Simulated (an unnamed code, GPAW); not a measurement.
# Ballistic transport through methylbenzenedithiol between two Pd chains, from relaxation to T(E)

Aim: the conductance of methylbenzenedithiol between two Pd chains after relaxation, and whether geometry, basis or functional moves it most.

Calculated with GPAW 26.7.0 and the unnamed code; unnamed-code plane waves; relaxation of the junction with the lead ends held; PAW set soft_1, in the first sound run; inputs show where later runs differ.

Most raw output is cut from this account.

## (1) The structure

The cell holds 31 atoms: 16 Pd, 2 S, 7 C and 6 H. Cell: a = 16.615 Å, b = 11.420 Å, c = 45.495 Å, α = 90.0°, β = 90.0°, γ = 90.0°. Regions: left lead, 8 atoms (8 Pd); channel, 15 atoms (2 S, 7 C and 6 H); right lead, 8 atoms (8 Pd). Vacuum lies along a and b. The structure is stacked along c, and the current runs across the ab planes.

## (2) Relaxing the atoms

Transmission follows bond lengths closely, so the atoms between the held lead ends are relaxed first, from a slightly shaken start that lets symmetry break.

Input file input.yaml:

```yaml
crystal:
  lattice:
    - [16.6150897478, 0.0, 0.0]
    - [0.0, 11.4200692304, 0.0]
    - [0.0, 0.0, 45.4945122341]
  atoms:
    - { symbol: Pd, position: [0.5, 0.5, 0.0274758413] }
    - { symbol: Pd, position: [0.5, 0.5, 0.082427524] }
    - { symbol: Pd, position: [0.5, 0.5, 0.1373792067] }
    - { symbol: Pd, position: [0.5, 0.5, 0.1923308894] }
    - { symbol: Pd, position: [0.5, 0.5, 0.2472825721] }
    - { symbol: Pd, position: [0.5, 0.5, 0.3022342547] }
    - { symbol: Pd, position: [0.4992862489, 0.5006932923, 0.3575862901] }
    - { symbol: Pd, position: [0.4982446803, 0.5020166189, 0.4123058106] }
[... 19 atom lines left out ...]
    - { symbol: Pd, position: [0.5, 0.5, 0.8076691106] }
    - { symbol: Pd, position: [0.5, 0.5, 0.8626207933] }
    - { symbol: Pd, position: [0.5, 0.5, 0.917572476] }
    - { symbol: Pd, position: [0.5, 0.5, 0.9725241587] }
kpoints:
  mp_grid: { grid: [1, 1, 2] }
hamiltonian:
  xc: pbe
  pseudopotentials: { kind: paw, paw: { folder: soft_1 } }
scf:
  occupations: { method: fermi_dirac, width: 0.1 }
relax:
  f_tol: 0.03
  max_steps: 80
  constraints: [{ sites: [0, 1, 2, 3, 4, 5, 25, 26, 27, 28, 29, 30] }]
```

The run is started by

```bash
$ dft run input.yaml --threads 4 --pin off --max-ram 8192MiB --backend cpu --events-out ev --progress --plain --runs-dir out
```

It took 22 min on 4 threads of Arm Neoverse V2, shared host; peak memory 7.4 GiB; 86 min of CPU time.

Step by step:

| step | energy less that of the first step (eV) | largest force component (eV/Å) |
| --- | --- | --- |
| 1 | 0.0000 | 4.5645 |
| 2 | -0.8262 | 2.1798 |
| 3 | -1.0219 | 1.1129 |
| 4 | -1.1228 | 0.1484 |
| 5 | -1.1903 | 0.1785 |
| 6 | -1.2536 | 0.1168 |
| 7 | -1.3181 | 0.0965 |
| 8 | -1.3500 | 0.2198 |
| 9 | -1.3640 | 0.1750 |
| 10 | -1.3703 | 0.0982 |
| 11 | -1.3763 | 0.0501 |
| 12 | -1.3819 | 0.0544 |
| 13 | -1.3851 | 0.0691 |
| 14 | -1.3866 | 0.0655 |
| 15 | -1.3879 | 0.0367 |
| 16 | -1.3885 | 0.0234 |
| 17 | -1.3890 | 0.0223 |
| 18 | -1.3893 | 0.0245 |
| 19 | -1.3895 | 0.0204 |

The atoms that moved most (Å):

```
atom      dx      dy      dz  length
 H18  -0.064   1.737   0.116   1.742
 H11  -0.166   1.630   0.078   1.641
 C15  -0.147   1.416   0.086   1.426
 C13  -0.218   1.329   0.074   1.349
Pd25   0.886  -0.451   0.223   1.019
 Pd7   0.863  -0.494  -0.224   1.019
 S23   0.056   0.979  -0.007   0.981
 C19  -0.217   0.942  -0.020   0.967
```

The relaxed structure:

```cif
data_structure
_symmetry_space_group_name_H-M 'P 1'
_symmetry_Int_Tables_number 1
_cell_length_a 16.6151
_cell_length_b 11.4201
_cell_length_c 45.4945
_cell_angle_alpha 90.000
_cell_angle_beta 90.000
_cell_angle_gamma 90.000
_cell_volume 8632.38
loop_
_atom_site_label
_atom_site_type_symbol
_atom_site_fract_x
_atom_site_fract_y
_atom_site_fract_z
_atom_site_occupancy
Pd1 Pd 0.50000 0.50000 0.02748 1
Pd2 Pd 0.50000 0.50000 0.08243 1
Pd3 Pd 0.50000 0.50000 0.13738 1
Pd4 Pd 0.50000 0.50000 0.19233 1
Pd5 Pd 0.50000 0.50000 0.24728 1
Pd6 Pd 0.50000 0.50000 0.30223 1
Pd7 Pd 0.55121 0.45747 0.35266 1
Pd8 Pd 0.49415 0.50414 0.40423 1
S9 S 0.59495 0.44226 0.43115 1
C10 C 0.58472 0.44895 0.46904 1
H11 H 0.46316 0.51708 0.47399 1
H12 H 0.70584 0.38082 0.47258 1
C13 C 0.51693 0.48721 0.48551 1
C14 C 0.65345 0.41040 0.48501 1
C15 C 0.51899 0.48646 0.51587 1
C16 C 0.65696 0.40890 0.51538 1
H17 H 0.77758 0.34083 0.51430 1
H18 H 0.46656 0.51600 0.52827 1
C19 C 0.58788 0.44788 0.53179 1
C20 C 0.73208 0.36716 0.53048 1
H21 H 0.71953 0.29211 0.54493 1
H22 H 0.75783 0.43601 0.54453 1
S23 S 0.59663 0.44352 0.56974 1
Pd24 Pd 0.49371 0.50571 0.59566 1
Pd25 Pd 0.55133 0.46040 0.64723 1
Pd26 Pd 0.50000 0.50000 0.69777 1
Pd27 Pd 0.50000 0.50000 0.75272 1
Pd28 Pd 0.50000 0.50000 0.80767 1
Pd29 Pd 0.50000 0.50000 0.86262 1
Pd30 Pd 0.50000 0.50000 0.91757 1
Pd31 Pd 0.50000 0.50000 0.97252 1
```

Numbers from this step:

- free energy: -115184.4326 eV
- smearing term TS: 1.666 eV
- symmetry operations: 1

The relaxation lowered the energy of the cell by 1.39 eV.

## (3) Plane waves, PBE

A plane-wave run comes first: its basis does not favour the atoms, so it serves as the reference for the orbital bases.

This step: unnamed-code plane waves; Landauer transmission by layers, zero bias; PAW set soft_1 (unnamed code).

Input file input.yaml:

```yaml
crystal:
  lattice:
    - [16.6150897478, 0.0, 0.0]
    - [0.0, 11.4200692304, 0.0]
    - [0.0, 0.0, 45.4945122341]
  atoms:
    - { symbol: Pd, position: [0.5, 0.5, 0.0274758413] }
    - { symbol: Pd, position: [0.5, 0.5, 0.082427524] }
    - { symbol: Pd, position: [0.5, 0.5, 0.1373792067] }
    - { symbol: Pd, position: [0.5, 0.5, 0.1923308894] }
    - { symbol: Pd, position: [0.5, 0.5, 0.2472825721] }
    - { symbol: Pd, position: [0.5, 0.5, 0.3022342547] }
    - { symbol: Pd, position: [0.5512145801, 0.4574717059, 0.3526566221] }
    - { symbol: Pd, position: [0.4941485593, 0.5041436476, 0.404229599] }
[... 19 atom lines left out ...]
    - { symbol: Pd, position: [0.5, 0.5, 0.8076691106] }
    - { symbol: Pd, position: [0.5, 0.5, 0.8626207933] }
    - { symbol: Pd, position: [0.5, 0.5, 0.917572476] }
    - { symbol: Pd, position: [0.5, 0.5, 0.9725241587] }
kpoints:
  mp_grid: { grid: [1, 1, 2] }
hamiltonian:
  xc: pbe
  pseudopotentials: { kind: paw, paw: { folder: soft_1 } }
scf:
  occupations: { method: fermi_dirac, width: 0.1 }
output:
  transmission:
    leads: [[0, 1]]
    e_range: [-2, 2]
    de: 0.025
    kmesh: [1, 1]
    reduced_basis: true
  write_potential: true
  write_density: true
  volumetric_format: npy
```

Wall time 2.8 s (4 threads); peak memory 0.59 GiB.

The input was rejected at the start.

The program's message: “Error: memory limit exceeded: the `transmission` phase of `transmission` needs 11.07 GiB against the run's memory maximum of 8.00 GiB; largest carriers: transmission 9.80 GiB, source scf tables 0.89 G …”

## (4) GPAW, dzp

The script solves lead and junction separately, takes H and S in the orbital basis, and joins semi-infinite leads through their self-energies; the dzp basis is the working standard.

This step: GPAW LCAO, PAW setups; Landauer transmission from Green's functions with principal layers (ASE), zero bias (GPAW 26.7.0).

Input file run.py:

```python
import json
import numpy as np
from ase import Atoms
from ase.transport.calculators import TransportCalculator
from gpaw import GPAW, FermiDirac
from gpaw.lcao.tools import get_lcao_hamiltonian
from scipy.linalg import eigh

# The junction with lead layers at both ends, along the third cell vector
device = Atoms(
    ['Pd', 'Pd', 'Pd', 'Pd', 'Pd', 'Pd', 'Pd', 'Pd', 'S', 'C', 'H', 'H', 'C', 'C', 'C', 'C', 'H', 'H', 'C', 'C', 'H', 'H', 'S', 'Pd', 'Pd', 'Pd', 'Pd', 'Pd', 'Pd', 'Pd', 'Pd'],
    positions=[
        [8.30754, 5.71003, 1.25000],
        [8.30754, 5.71003, 3.75000],
        [8.30754, 5.71003, 6.25000],
        [8.30754, 5.71003, 8.75000],
        [8.30754, 5.71003, 11.25000],
        [8.30754, 5.71003, 13.75000],
        [9.15848, 5.22436, 16.04394],
        [8.21032, 5.75736, 18.39023],
        [9.88511, 5.05060, 19.61501],
        [9.71519, 5.12708, 21.33884],
        [7.69550, 5.90511, 21.56387],
        [11.72760, 4.34904, 21.49983],
        [8.58890, 5.56402, 22.08789],
        [10.85711, 4.68684, 22.06533],
        [8.62302, 5.55541, 23.46936],
        [10.91551, 4.66965, 23.44681],
        [12.91950, 3.89230, 23.39789],
        [7.75198, 5.89276, 24.03341],
        [9.76766, 5.11485, 24.19364],
        [12.16352, 4.19297, 24.13390],
        [11.95502, 3.33595, 24.79115],
        [12.59139, 4.97928, 24.77320],
        [9.91311, 5.06501, 25.92020],
        [8.20300, 5.77527, 27.09948],
        [9.16044, 5.25779, 29.44544],
        [8.30754, 5.71003, 31.74451],
        [8.30754, 5.71003, 34.24451],
        [8.30754, 5.71003, 36.74451],
        [8.30754, 5.71003, 39.24451],
        [8.30754, 5.71003, 41.74451],
        [8.30754, 5.71003, 44.24451]],
    cell=[[16.61509, 0.0, 0.0], [0.0, 11.42007, 0.0], [0.0, 0.0, 45.49451]],
    pbc=True)

# One principal layer of the lead: the first 5 atoms of the device
lead = Atoms(
    ['Pd', 'Pd', 'Pd', 'Pd', 'Pd'],
    positions=[
        [8.30754, 5.71003, 1.25000],
        [8.30754, 5.71003, 3.75000],
        [8.30754, 5.71003, 6.25000],
        [8.30754, 5.71003, 8.75000],
        [8.30754, 5.71003, 11.25000]],
    cell=[[16.61509, 0.0, 0.0], [0.0, 11.42007, 0.0], [0.0, 0.0, 12.5]],
    pbc=True)

settings = dict(mode='lcao', basis='dzp', xc='PBE', h=0.2,
                occupations=FermiDirac(0.1), maxiter=250,
                mixer=dict(beta=0.1, nmaxold=8, weight=100.0),
                convergence=dict(density=0.0001))
energies = np.arange(-2, 2 + 1e-9, 0.025)
eta = 0.0001
n1, n2 = 1, 1
# k and -k transmit alike, so half of the mesh across the current serves
mesh = [(i, j) for i in range(n1) for j in range(n2) if (i, j) <= (-i % n1, -j % n2)]
weights = np.array([1 if (i, j) == (-i % n1, -j % n2) else 2 for i, j in mesh]) / (n1 * n2)

# [... helper functions left out ...]
fermi_lead = ground_state(lead, (1, 1, 9), 'lead.txt')
fermi_device = ground_state(device, (1, 1, 2), 'device.txt')
# [... loop over the mesh left out, but for ...]
        # Shift the lead onto the potential of the device's first layer
        shift = ((H[:, 0, 0] - H0[:, 0, 0]) / S0[0, 0]).real.mean()
# [...]
kT = 8.617333e-5 * 300
bias = [0.1, 0.2, 0.5, 1.0, 1.5, 2.0]
# [... integrals and printing left out ...]
```

The run is started by

```bash
$ OMP_NUM_THREADS=1 OPENBLAS_NUM_THREADS=1 python run.py
```

This step gave:

* conductance: 0.06056 G₀
* largest coupling past the next principal layer: 1.07e-4 eV
* largest misfit of the first principal layer: 0.03887 eV
* shift that aligns the lead: -0.004591 eV
* basis functions of the junction: 579
* basis functions of a principal layer: 135
* transmission at the Fermi level (one spin): 0.03498

One spin. The transmission, zone mean by energy, zero at the Fermi level:

energy (eV), log10 transmission, zone mean and a bar from the least value:
```
   -2.000       -2.4 ########
   -1.900       -1.9 #############
   -1.800       -2.0 ###########
   -1.700       -1.6 ###############
   -1.600       -1.6 ###############
   -1.500       -1.8 #############
   -1.400       -2.2 ##########
   -1.300       -2.5 #######
   -1.200       -2.8 ####
   -1.100       -3.2 
   -1.000       -3.0 ##
   -0.900       -1.7 ##############
   -0.825        0.0 ##############################
   -0.800       -0.4 ##########################
   -0.700       -1.0 #####################
   -0.600       -0.9 ######################
   -0.500       -1.1 ###################
   -0.400       -0.3 ###########################
   -0.300       -1.4 #################
   -0.200       -1.7 ##############
   -0.100       -1.7 ##############
    0.000       -1.5 ################
    0.100       -0.3 ###########################
    0.200       -2.4 ########
    0.300       -2.5 #######
    0.400       -2.6 ######
    0.500       -2.7 #####
    0.600       -2.7 #####
    0.700       -2.8 ####
    0.800       -2.8 ####
    0.900       -2.8 ####
    1.000       -2.9 ###
    1.100       -2.9 ###
    1.200       -2.9 ###
    1.300       -2.9 ##
    1.400       -3.0 ##
    1.500       -3.0 ##
    1.600       -3.0 ##
    1.700       -3.0 ##
    1.800       -3.0 ##
    1.900       -2.9 ##
    2.000       -3.0 ##
```

Not self-consistent under bias; the bias window is split evenly. Current through one cell, from the zero-bias transmission against bias:

```csv
bias (V),"current through one cell, from the zero-bias transmission (μA)"
0.100,0.535
0.200,1.27
0.500,2.09
1.000,5.17
1.500,7.64
2.000,10.9
```

Table of transmission of the three most open eigenchannels by energy, zero at the Fermi level:

```
energy (eV)  channel 1  channel 2  channel 3
     -2.000    0.00374     3.2e-4     2.2e-5
     -1.900     0.0131     5.4e-4     2.0e-5
     -1.800    0.00974     4.7e-5     7.2e-6
     -1.700     0.0235     2.1e-5     1.3e-5
     -1.600     0.0244     2.7e-4     3.2e-6
     -1.500     0.0137     6.6e-4     3.3e-6
     -1.400    0.00618     6.6e-4     2.2e-6
     -1.300    0.00280     5.0e-4     1.1e-6
     -1.200    0.00125     3.3e-4     4.2e-7
     -1.100     4.8e-4     1.4e-4     3.1e-8
     -1.000     6.2e-4     2.4e-4     5.0e-5
     -0.900     0.0115    0.00696     5.5e-6
     -0.800      0.375     0.0412     1.1e-5
     -0.700     0.0660     0.0355     1.9e-5
     -0.600     0.0714     0.0552     4.0e-5
     -0.500     0.0451     0.0279     4.7e-5
     -0.400      0.524    0.00313     2.8e-5
     -0.300     0.0300    0.00829     1.3e-4
     -0.200     0.0110    0.00785     2.5e-4
     -0.100     0.0121    0.00715     1.7e-4
      0.000     0.0284    0.00655     5.1e-5
      0.100      0.495    0.00643     6.8e-6
      0.200    0.00435    4.7e-10          0
      0.300    0.00319    4.7e-10          0
      0.400    0.00258    4.8e-10          0
      0.500    0.00221    4.8e-10          0
      0.600    0.00196    4.9e-10          0
      0.700    0.00177    4.9e-10          0
      0.800    0.00162    4.9e-10          0
      0.900    0.00149    5.0e-10          0
      1.000    0.00138    5.0e-10          0
      1.100    0.00128    5.0e-10          0
      1.200    0.00120    5.0e-10          0
      1.300    0.00114    5.0e-10          0
      1.400    0.00110    5.0e-10          0
      1.500    0.00108    4.9e-10          0
      1.600    0.00107    4.9e-10          0
      1.700    0.00108    4.8e-10          0
      1.800    0.00110    4.7e-10          0
      1.900    0.00113    4.5e-10          0
      2.000    0.00112    4.2e-10          0
```

Couplings past the next layer reach 1.1e-4 eV, small enough to drop; the matrix elements of the cell's first layer differ from the bulk lead's by up to 0.039 eV. That layer keeps its own values in the calculation, and only beyond it is the lead taken as perfect. The Fermi levels of lead and junction count from different zeros of potential, one for each periodic cell; with both set to zero, the small remaining shift is what aligns them. By hand: G = 0.06056 × 77.48 μS = 4.69 μS, a resistance of 213 kΩ; at 0.1 V a linear junction would pass 0.469 μA, and the integral over the bias window gives 0.535 μA.

## (5) GPAW, szp: basis = "szp(dzp)"

The second zeta is dropped, the polarisation orbitals stay.

run.py: that of step 4 with these lines changed.

```diff
@@ -58,3 +58,3 @@
 
-settings = dict(mode='lcao', basis='dzp', xc='PBE', h=0.2,
+settings = dict(mode='lcao', basis='szp(dzp)', xc='PBE', h=0.2,
                 occupations=FermiDirac(0.1), maxiter=250,
```

Numbers from this step:

| Quantity | Value |
| --- | --- |
| conductance | 0.03274 G₀ |
| largest coupling past the next principal layer | 1.09e-4 eV |
| largest misfit of the first principal layer | 0.03154 eV |
| shift that aligns the lead | 9.14e-4 eV |
| basis functions of the junction | 345 |
| basis functions of a principal layer | 75 |
| transmission at the Fermi level (one spin) | 0.03972 |

One spin. Transmission, zone mean against energy, zero at the Fermi level:

```csv
energy (eV),"transmission, zone mean"
-2.000,0.139
-1.900,0.00387
-1.800,0.00888
-1.700,0.0124
-1.600,0.00895
-1.500,0.00459
-1.400,0.00218
-1.300,0.00101
-1.200,4.3e-4
-1.100,4.7e-4
-1.000,0.00409
-0.900,0.171
-0.875,0.929
-0.800,0.117
-0.700,0.0782
-0.600,0.0560
-0.500,0.433
-0.400,0.0573
-0.300,0.0299
-0.200,0.0314
-0.100,0.0303
0.000,0.0397
0.100,0.00567
0.200,0.00345
0.300,0.00263
0.400,0.00220
0.500,0.00194
0.600,0.00177
0.700,0.00163
0.800,0.00151
0.900,0.00141
1.000,0.00132
1.100,0.00123
1.200,0.00116
1.300,0.00110
1.400,0.00105
1.500,0.00100
1.600,9.7e-4
1.700,9.6e-4
1.800,9.6e-4
1.900,9.7e-4
2.000,0.00101
```

Not self-consistent under bias; the bias window is split evenly. Current through one cell, from the zero-bias transmission against bias:

| bias (V) | current through one cell, from the zero-bias transmission (μA) |
| --- | --- |
| 0.100 | 0.237 |
| 0.200 | 0.418 |
| 0.500 | 0.835 |
| 1.000 | 3.06 |
| 1.500 | 5.70 |
| 2.000 | 9.22 |

Table of transmission of the three most open eigenchannels by energy, zero at the Fermi level:

```
energy (eV)  channel 1  channel 2  channel 3
     -2.000      0.138    0.00103     8.4e-5
     -1.900    0.00357     2.6e-4     3.6e-5
     -1.800    0.00881     4.8e-5     2.0e-5
     -1.700     0.0124     3.7e-5     4.4e-6
     -1.600    0.00878     1.6e-4     6.3e-6
     -1.500    0.00431     2.7e-4     4.7e-6
     -1.400    0.00193     2.4e-4     2.4e-6
     -1.300     8.5e-4     1.6e-4     8.4e-7
     -1.200     3.8e-4     4.7e-5     8.0e-9
     -1.100     3.4e-4     7.3e-5     5.4e-5
     -1.000    0.00341     6.7e-4     2.8e-6
     -0.900      0.164    0.00624     5.7e-6
     -0.800      0.100     0.0168     7.2e-6
     -0.700     0.0608     0.0175     1.1e-5
     -0.600     0.0389     0.0171     3.2e-8
     -0.500      0.428    0.00473     2.4e-6
     -0.400     0.0401     0.0173     1.0e-7
     -0.300     0.0220    0.00794     3.4e-7
     -0.200     0.0248    0.00656     3.0e-5
     -0.100     0.0204    0.00985     6.0e-5
      0.000     0.0281     0.0116     1.6e-5
      0.100    0.00567    2.3e-11    6.0e-12
      0.200    0.00345    5.8e-12          0
      0.300    0.00263    5.5e-12          0
      0.400    0.00220    5.3e-12          0
      0.500    0.00194    5.1e-12          0
      0.600    0.00177    5.0e-12          0
      0.700    0.00163    4.8e-12          0
      0.800    0.00151    4.7e-12          0
      0.900    0.00141    4.5e-12          0
      1.000    0.00132    4.4e-12          0
      1.100    0.00123    4.3e-12          0
      1.200    0.00116    4.2e-12          0
      1.300    0.00110    4.2e-12          0
      1.400    0.00105    4.1e-12          0
      1.500    0.00100    4.0e-12          0
      1.600     9.7e-4    3.9e-12          0
      1.700     9.6e-4    3.8e-12          0
      1.800     9.6e-4    3.6e-12          0
      1.900     9.7e-4    3.4e-12          0
      2.000    0.00101    3.1e-12          0
```

The conductance, 0.0327 G₀, lies 46 % below that of the dzp run.

(Part 1 of 2 ends here.)

[Logs are printed without paths, hosts, clocks, repeated set-up lines and the standing remarks that a program may print on its own settings, such as how far it seeks lower states.]

[Hosts, paths, dates, database ids (printed as entryN), source tags and the programs' standing remarks are cut or masked in the printed files.]
